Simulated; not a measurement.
Entries from a set of simulations; values are calculated unless marked as measured.

```xyz
3
Lattice="4.473 0.000 0.000 -2.237 3.874 0.000 0.000 0.000 21.602" Properties=species:S:1:pos:R:3 subject="1T-PbBrI monolayer in a perpendicular field" method="plane-wave DFT, PBE-D3(BJ), built-in PAW (and 3 further levels or steps)" program="unnamed code" settings_of_one_run="cutoff 420 eV, 12×12×1 k-mesh, smearing width 0.05 eV, 1 layers, stack 1T-PbBrI monolayer" cost="11 runs, 3.5 min in all on 4 threads of AMD EPYC 7R43, shared host (the runs of this entry)" notes="The program’s warnings: xc potential rough in thin density. Semilocal functionals give gaps that are too small, and excitons are not included. The field series itself is without spin-orbit coupling." gap_without_field="2.76 eV" ionisation_energy_upper_face="6.78 eV" electron_affinity_upper_face="4.02 eV" step_between_the_vacuum_levels="0.251 eV" equivalent_conductor_thickness_atoms_held="5.25 Å" largest_split_over_2k_that_stays_linear_in_k_at_0_v_a="1.28 eV Å" largest_split_over_2k_that_stays_linear_in_k_at_0p2_v_a="1.19 eV Å"
I     2.237    1.291    9.000
Pb    0.000    0.000   10.959
Br    0.000    2.583   12.602
```

[Logs are printed without paths, hosts, clocks, repeated set-up lines and the standing remarks that a program may print on its own settings, such as how far it seeks lower states.]

[Hosts, paths, dates, database ids (printed as entryN), source tags and the programs' standing remarks are cut or masked in the printed files.]

[Maps of the electrostatic potential energy from the program leave out the sawtooth potential of an applied field or a dipole correction, so their vacuum need not be flat; planar profiles and work functions include it.]
